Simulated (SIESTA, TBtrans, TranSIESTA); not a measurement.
# 2 layers of 2H-MoS2 between Sc(111) leads, the lead typed as fcc: electron transport, part 4 of 4

Which level of theory is enough for the transmission of 2 layers of 2H-MoS2 between Sc(111) leads, the lead typed as fcc? The current runs along the third cell vector; the first and last atoms are layers of the leads.

SIESTA 5.4.2, TranSIESTA 5.4.2 and TBtrans 5.4.2; PBE, numerical atomic orbitals (DZP), PseudoDojo norm-conserving files converted to PSML; other levels are named step by step (the session's first sound run).

So far, transmission at the Fermi level: step 4 (transmission at zero bias, case PBE, DZP) 0.258; step 6 (case basis SZP) 0.263; step 8 (LDA PseudoDojo norm-conserving, case functional LDA) 0.268; step 10 (case basis TZP) 0.246.

## 14. The junction at zero bias, case period 8.8023 Å

This step: PBE, numerical atomic orbitals (DZP), PseudoDojo norm-conserving files converted to PSML; open system by non-equilibrium Green functions (TranSIESTA 5.4.2).

System of this step: 2 layers of 2H-MoS2 between Sc(111) leads, the lead typed as fcc. The cell holds 19 atoms: 13 Sc, 4 S and 2 Mo. Cell: a = 3.267 Å, b = 3.267 Å, c = 45.848 Å, α = 90.0°, β = 90.0°, γ = 60.0°. Regions: left electrode layer, 3 atoms (3 Sc); scattering region, 13 atoms (7 Sc, 4 S and 2 Mo); right electrode layer, 3 atoms (3 Sc). The structure's axis is c.

Changed here: period 8.8023 Å.

DEV.fdf

```
SystemLabel DEV
NumberOfAtoms 19
NumberOfSpecies 3
%block ChemicalSpeciesLabel
  1 21 Sc
  2 16 S
  3 42 Mo
%endblock ChemicalSpeciesLabel
LatticeConstant 1.0 Ang
%block LatticeVectors
  3.266833 0.000000 0.000000
  1.633417 2.829161 0.000000
  0.000000 0.000000 45.848299
%endblock LatticeVectors
AtomicCoordinatesFormat Ang
%block AtomicCoordinatesAndAtomicSpecies
  0.000000 0.000000 1.333679 1
  1.633417 0.943054 4.001037 1
  3.266833 1.886107 6.668396 1
  0.000000 0.000000 9.335754 1
  1.633417 0.943054 12.003112 1
  3.266833 1.886107 14.670470 1
  0.000000 0.000000 16.970470 2
  1.633417 0.943054 18.530470 3
  0.000000 0.000000 20.090470 2
  1.633417 0.943054 23.090470 2
  0.000000 0.000000 24.650470 3
  1.633417 0.943054 26.210470 2
  3.266833 1.886107 28.510470 1
  0.000000 0.000000 31.177829 1
  1.633417 0.943054 33.845187 1
  3.266833 1.886107 36.512545 1
  0.000000 0.000000 39.179903 1
  1.633417 0.943054 41.847262 1
  3.266833 1.886107 44.514620 1
%endblock AtomicCoordinatesAndAtomicSpecies
XC.Functional GGA
XC.Authors PBE
PAO.BasisSize DZP
PAO.EnergyShift 0.01 Ry
PAO.SplitNorm 0.15
Mesh.Cutoff 300 Ry
ElectronicTemperature 300 K
Spin non-polarized
MaxSCFIterations 75
SCF.MustConverge true
SCF.DM.Tolerance 0.002
SCF.H.Tolerance 0.03 eV
TS.SCF.DM.Tolerance 0.0001
TS.SCF.H.Tolerance 2.205e-04 Ry
SCF.Mixer.Method Pulay
SCF.Mixer.Weight 0.05
SCF.Mixer.History 10
WriteMullikenPop 1
%block kgrid.MonkhorstPack
  8 0 0 0.0
  0 8 0 0.0
  0 0 2 0.0
%endblock kgrid.MonkhorstPack
%block TS.Elecs
  Left
  Right
%endblock TS.Elecs
%block TS.Elec.Left
  HS ELEC.TSHS
  DM-init bulk
  chemical-potential Left
  semi-inf-direction -A3
  electrode-position 1
  bulk true
  Eta 0.0001 eV
  Out-of-core true
  tbt.Out-of-core false
%endblock TS.Elec.Left
%block TS.Elec.Right
  HS ELEC.TSHS
  DM-init bulk
  chemical-potential Right
  semi-inf-direction +A3
  electrode-position end -1
  bulk true
  Eta 0.0001 eV
  Out-of-core true
  tbt.Out-of-core false
%endblock TS.Elec.Right
%block TS.ChemPots
  Left
  Right
%endblock TS.ChemPots
%block TS.ChemPot.Left
  mu V/2
  contour.eq
    begin
      C-Left
      T-Left
    end
%endblock TS.ChemPot.Left
%block TS.Contour.C-Left
  part circle
  from -80.0 eV + V/2 to -10 kT + V/2
  points 40
  method g-legendre
%endblock TS.Contour.C-Left
%block TS.Contour.T-Left
  part tail
  from prev to inf
  points 10
  method g-fermi
%endblock TS.Contour.T-Left
%block TS.ChemPot.Right
  mu -V/2
  contour.eq
    begin
      C-Right
      T-Right
    end
%endblock TS.ChemPot.Right
%block TS.Contour.C-Right
  part circle
  from -80.0 eV - V/2 to -10 kT - V/2
  points 40
  method g-legendre
%endblock TS.Contour.C-Right
%block TS.Contour.T-Right
  part tail
  from prev to inf
  points 10
  method g-fermi
%endblock TS.Contour.T-Right
TS.Elecs.Neglect.Principal true
TS.Contours.Eq.Pole 2.5 eV
%block TS.Contours.nEq
  neq
%endblock TS.Contours.nEq
%block TS.Contour.nEq.neq
  part line
  from -|V|/2 - 5 kT to |V|/2 + 5 kT
  delta 0.02 eV
  method mid-rule
%endblock TS.Contour.nEq.neq
Diag.ParallelOverK true
SaveElectrostaticPotential true
DM.UseSaveDM true
SolutionMethod transiesta
TS.Voltage 0 eV
TS.SCF.dQ.Converge false
TS.Contours.nEq.Eta 0.005 eV
```

Command:

```console
$ OMP_NUM_THREADS=1 mpirun -n 4 siesta DEV.fdf > dzp.v0.scf0.out
```

The program printed:

```text
[set-up: chosen lines alone; mixer, timer, moment and ruler lines and repeats of a warning are left out throughout]
                           *  WELCOME TO SIESTA  *
reinit: Reading from file DEV.fdf
reinit: System Label: DEV
Semicore shell(s) with  8 electrons included in the valence for Sc
Semicore shell(s) with  8 electrons included in the valence for Mo
# WARNING: This information might be incomplete!
siesta: System type = bulk
initatomlists: Number of atoms, orbitals, and projectors:     19   337   342
redata: Spin configuration                          = none
redata: Mesh Cutoff                                 =   300.0000 Ry
redata: Max. number of SCF Iter                     =       75
Total number of electrons:   195.000000
siesta: k-grid: Number of k-points = 77
Electrode: Left has very few k-points in the semi-infinite direction, at least 20 is recommended.
ts: Voltage                                         =    0.0000 Volts
ts: Electronic temperature                          =  300.000000 K
ts: Solution method                                 =    BTD
ts:           >> Electrodes <<
ts: >> Left
ts:   Semi-infinite direction for electrode         = negative wrt. E3
ts:   Chemical shift                                =    0.000000 eV
ts:   Electronic temperature                        =  300.000000 K
ts:   Bulk H, S in electrode region                 =    T
ts: >> Right
ts:   Semi-infinite direction for electrode         = positive wrt. E3
ts:   Chemical shift                                =    0.000000 eV
ts:   Electronic temperature                        =  300.000000 K
ts:   Bulk H, S in electrode region                 =    T
ts:            >> Residual contour <<
ts:    Number of poles                              =   16
ts:          >> Equilibrium contour <<
 Left principal cell is perfect!
 Right principal cell is perfect!
Attempting to read DM, EDM from TSDE file... Failed...
Attempting to read DM from file... Failed...
transiesta: Initialization run using siesta
InitMesh: MESH = 30 x 30 x 480 = 432000
InitMesh: Mesh cutoff (required, used) =   300.000   302.927 Ry
[...]
iscf     Eharris(eV)        E_KS(eV)     FreeEng(eV)     dDmax    Ef(eV) dHmax(eV)
   scf:    1   -18002.227831   -20779.811716   -20779.846150  1.588762 -4.102666645.415328
   scf:    2   128930.914533    23194.919857    23194.904158  3.255395-24.562444**********
   scf:    3   -34863.662926   -19023.148241   -19023.213441  3.181384 -5.509574**********
   scf:    4   -17428.360039   -18275.294656   -18275.330820  0.264472 -5.960061**********
   scf:    5   -22435.644561   -22061.505125   -22061.550332  0.576576 -4.738087 88.310012
   scf:    6    -9944.135597   -18259.153055   -18259.195495  0.680524 -3.231810**********
   scf:    7   -21544.975713   -20042.045519   -20042.087176  0.236649 -3.778247780.436731
   scf:    8   -20695.483417   -20378.059814   -20378.100595  0.052170 -3.879326717.676172
   scf:    9   -14534.421755   -20601.351821   -20601.417264  0.803465 -5.388896731.540498
   scf:   10   -21514.142296   -21203.004297   -21203.055017  0.610237 -5.537683524.559166
   scf:   11   -20682.029528   -20955.666407   -20955.734799  0.173128 -5.713689562.122242
   scf:   12   -11610.417144   -17237.236772   -17237.286098  0.850670 -6.136427**********
[... 50 further cycles ...]
ts-scf:   20   -25418.786815   -25418.884419   -25418.884419  0.002357 -5.473279  0.245327
ts-q:         D        E1        C1        E2        C2         dQ
ts-q:   129.959    32.595     0.372    32.595     0.373  0.155E+01
ts-scf:   21   -25418.846916   -25418.865040   -25418.865040  0.001213 -5.473279  0.211353
ts-q:   129.962    32.595     0.371    32.595     0.372  0.155E+01
ts-scf:   22   -25418.787759   -25418.825086   -25418.825086  0.002454 -5.473279  0.053194
ts-q:   129.963    32.595     0.371    32.595     0.372  0.155E+01
ts-scf:   23   -25418.805496   -25418.814940   -25418.814940  0.000699 -5.473279  0.013220
ts-q:   129.963    32.595     0.371    32.595     0.372  0.155E+01
ts-scf:   24   -25418.824456   -25418.819861   -25418.819861  0.000173 -5.473279  0.013050
ts-q:   129.963    32.595     0.371    32.595     0.372  0.155E+01
ts-scf:   25   -25418.824930   -25418.822299   -25418.822299  0.000310 -5.473279  0.009402
ts-q:   129.963    32.595     0.371    32.595     0.372  0.155E+01
ts-scf:   26   -25418.819549   -25418.820778   -25418.820778  0.000640 -5.473279  0.009662
ts-q:   129.963    32.595     0.371    32.595     0.372  0.155E+01
ts-scf:   27   -25418.791030   -25418.805807   -25418.805807  0.001024 -5.473279  0.009033
ts-q:   129.963    32.595     0.371    32.595     0.372  0.155E+01
ts-scf:   28   -25418.804651   -25418.805369   -25418.805369  0.000115 -5.473279  0.007231
ts-q:   129.963    32.595     0.371    32.595     0.372  0.155E+01
ts-scf:   29   -25418.797257   -25418.801286   -25418.801286  0.000121 -5.473279  0.004455
ts-q:   129.963    32.595     0.371    32.595     0.372  0.155E+01
ts-scf:   30   -25418.792040   -25418.796678   -25418.796678  0.000306 -5.473279  0.005445
ts-q:   129.963    32.595     0.371    32.595     0.372  0.155E+01
ts-scf:   31   -25418.791980   -25418.794357   -25418.794357  0.000061 -5.473279  0.001970
SCF Convergence by DM+H criterion
max |DM_out - DM_in|         :     0.0000609459
max |H_out - H_in|      (eV) :     0.0019701782
     Q(TS) - Q(dev)          :     1.5540148147
SCF cycle converged after 31 iterations
[...]
siesta: E_KS(eV) =           -22150.1157
[...]
Max    2.706892    constrained
[...]
Max    2.706892    constrained
[...]
transiesta: Charge distribution, target =    195.00000
Total charge                  [Q]  :    196.55401
Device                        [D]  :    129.96323
Left                          [E1] :    32.59505
Left                 / device [C1] :     0.37104
Right                         [E2] :    32.59505
Right                / device [C2] :     0.37188
Other                         [O]  :      0.65775
Excess charge                [dQ]  :  1.55401E+00
[...]
siesta: Final energy (eV):
siesta:  Band Struct. =   -5615.912263
siesta:       Kinetic =    7943.561565
siesta:       Hartree =    5376.629762
siesta:         Edftu =       0.000000
siesta:       Eso     =       0.000000
siesta:    Ext. field =       0.000000
siesta:         Exch. =   -3508.968193
siesta:         Corr. =    -270.899203
siesta:     Bulk bias =       0.000000
siesta:   Exch.-corr. =   -3779.867395
siesta:  Ion-electron =  -20479.885936
siesta:       Ion-ion =  -11210.553680
siesta:       Ekinion =       0.000000
siesta: D3 dispersion =       0.000000
siesta:         Total =  -22150.115684
ts:         E-dN  =       0.000000
ts:     Band Stru =   -3555.395892
ts:       Kinetic =    5046.091152
ts:      Ion-elec =  -20851.094196
ts:         Total =  -25418.794357
siesta:         Fermi =      -5.473279
siesta: Atomic forces (eV/Ang):
siesta:      1   -0.000007   -0.000004   -0.153204
siesta:      2    0.000024    0.000013   -0.164381
siesta:      3    0.000079    0.000046    2.046143
siesta:      4   -0.000035   -0.000020   -2.706892
siesta:      5   -0.000058   -0.000034    0.441347
siesta:      6    0.000158    0.000093   -0.270657
siesta:      7   -0.000054   -0.000030   -1.302099
siesta:      8   -0.000050   -0.000031    1.204764
siesta:      9    0.000046    0.000025   -0.244661
siesta:     10   -0.000044   -0.000026    0.248817
siesta:     11    0.000094    0.000053   -1.205817
siesta:     12    0.000008    0.000007    1.308666
siesta:     13   -0.000158   -0.000091    0.266536
siesta:     14    0.000044    0.000026   -0.456057
siesta:     15    0.000010    0.000006    0.080271
siesta:     16    0.000034    0.000020    2.646850
siesta:     17   -0.000071   -0.000042   -2.040418
siesta:     18   -0.000028   -0.000017    0.151846
siesta:     19    0.000010    0.000007    0.159348
siesta: ----------------------------------------
siesta:    Tot    0.000001    0.000001    0.010400
[...]
WARNING: BASIS_ENTHALPY and BASIS_HARRIS_ENTHALPY files are deprecated. They will be removed in future releases.
[...]
Mulliken Atomic Populations:
Atom #   charge [q] valence [e]  Species
     1    -0.124262   11.124262  Sc
     2    -0.005457   11.005457  Sc
     3     0.020271   10.979729  Sc
     4    -0.241502   11.241502  Sc
     5    -0.104945   11.104945  Sc
     6    -0.056789   11.056789  Sc
     7    -0.088336    6.088336  S
     8    -0.164204   14.164204  Mo
     9     0.033435    5.966565  S
    10     0.033540    5.966460  S
    11    -0.164151   14.164151  Mo
    12    -0.088475    6.088475  S
    13    -0.057190   11.057190  Sc
    14    -0.094840   11.094840  Sc
    15    -0.098601   11.098601  Sc
    16    -0.242636   11.242636  Sc
    17     0.020071   10.979929  Sc
    18    -0.005591   11.005591  Sc
    19    -0.124353   11.124353  Sc
--------------------
 Total    -1.554015
[...]
Job completed
Job completed
```

The job ended after 4 min (4 MPI ranks of Arm Neoverse V2, shared host; peak memory 1.1 GiB).

The run finished; it serves as a test, and its numbers are not taken as the result.

Side by side:

```tsv
quantity	this run	sound run	difference
excess charge of the open region (e)	1.55	-1.130e-4	1.55
```

One result that differs is the excess charge of the open region, 1.55 e against -1.1e-4 e.

## 15. Transmission at zero bias, case period 8.8023 Å

This step: PBE, numerical atomic orbitals (DZP), PseudoDojo norm-conserving files converted to PSML; open system by non-equilibrium Green functions (TBtrans 5.4.2).

TBT.fdf

```
TS.Voltage 0 eV
%block TBT.k
  16 0 0 0.0
  0 16 0 0.0
  0 0 1 0.0
%endblock TBT.k
%block TBT.Contour.line
  from -1.02 eV to 1.02 eV
  delta 0.04 eV
  method mid-rule
%endblock TBT.Contour.line
TBT.T.Bulk true
TBT.DOS.Gf true
TBT.T.Eig 0
TBT.Elecs.Eta 0.0001 eV
%include DEV.fdf
```

Command:

```console
$ OMP_NUM_THREADS=1 mpirun -n 4 tbtrans TBT.fdf > dzp.v0.tbt0.out
```

The program printed:

```text
[set-up: chosen lines alone; mixer, timer, moment and ruler lines and repeats of a warning are left out throughout]
                           *  WELCOME TO TBtrans  *
reinit: Reading from file TBT.fdf
reinit: System Label: DEV
tbt: Number of transport k-points = 130
tbt: Electronic temperature (reference)             =  300.0000 K
tbt: No applied bias
tbt:           >> Electrodes <<
tbt: >> Left
tbt:   Chemical shift                               =    0.000000 eV
tbt:   Electronic temperature                       =  300.000000 K
tbt:   Electrode self-energy imaginary Eta          =  0.1000E-03 eV
tbt: >> Right
tbt:   Chemical shift                               =    0.000000 eV
tbt:   Electronic temperature                       =  300.000000 K
tbt:   Electrode self-energy imaginary Eta          =  0.1000E-03 eV
ts:              >> TBtrans contour <<
 Left principal cell is perfect!
 Right principal cell is perfect!
Region (13): [A]-device
  [ 4 -- 16 ]
  [ 1 -- 3 ]
  [ 4 -- 6 ]
  [ 17 -- 19 ]
  [ 14 -- 16 ]
Region (6): [TRI] device region
tbt: [memory] sum of electrode and sparse: 6.058 MB
tbt: Estimated file size of DEV.TBT.nc: 8.608 MB
[...]
Currents (ensure entire Fermi function window):
Left -> Right, V [V] / I [A]:  0.00000     V /  0.00000     A
Left -> Right, V [V] / P [W]:  0.00000     V /  0.00000     W
```

Run time: 32 s. Hardware: 4 MPI ranks; peak memory 0.21 GiB.

The run finished; it serves as a test, and its numbers are not taken as the result.

The two runs compared:

```tsv
quantity	this run	sound run	difference
transmission at the Fermi level	0.15068	0.25816	-0.107
open channels of the lead	0.35084	1.0648	-0.714
conductance (G₀)	0.12117	0.24621	-0.125
conductance per area (S/m²)	1.016e14	2.064e14	-1.0e14
```

One result that differs is the open channels of the lead, 0.351 against 1.06.

## 16. Outcome

```json
{"conductance, PBE, DZP": "0.246 G₀", "conductance, basis SZP": "0.251 G₀", "conductance, functional LDA": "0.252 G₀", "conductance, basis TZP": "0.237 G₀"}
```

**Reading.** The conductance is 0.246 G0 by PBE, DZP and spans 0.237 (basis TZP) to 0.252 G0 (functional LDA) over the 4 levels of the ladder counted here; side tests aren't counted. So the choice hardly matters here. In the case PBE, DZP the junction passes 22 % of what the lead's channels allow. Among rungs that give a conductance the cost spans 9.3 to 85 core-minutes on shared hosts, where costs within about 30 % count as alike and the number of cycles enters too; among the ladder's rungs the cheapest within 10 % of the conductance by PBE, DZP is basis SZP, a match at the Fermi level that need not hold over the whole curve. The geometry stands as built, unrelaxed; at zero bias the first case bears forces up to 0.99 eV/Å on atoms away from the electrode layers. In the case basis SZP T(E) doesn't run one way near the Fermi level; it lies from 0.092 to 0.32 within 0.08 eV. The transverse mesh and the energy step were not refined, so the conductance is not shown to be converged. TranSIESTA warns that the electrodes have fewer than the 20 k-points along the current that it recommends. The lead is a hypothetical phase: fcc is not the stable structure of Sc; it was chosen to match the sheet's lattice. The spacings between layers are typed values. The film is strained to the lead's lattice, with one termination and registry. Of the session's 18 records, 4 are not shown: repeated electrode runs and relaxations, cycles of the same form as earlier ones, some side tests of settings, or summaries that rest on unsound runs.

[Logs are printed without paths, hosts, clocks, repeated set-up lines and the standing remarks that a program may print on its own settings, such as how far it seeks lower states.]

[Hosts, paths, dates, database ids (printed as entryN), source tags and the programs' standing remarks are cut or masked in the printed files.]

[The hand estimate by Mott's formula is printed only where it lies within 25 % of the full integral.]
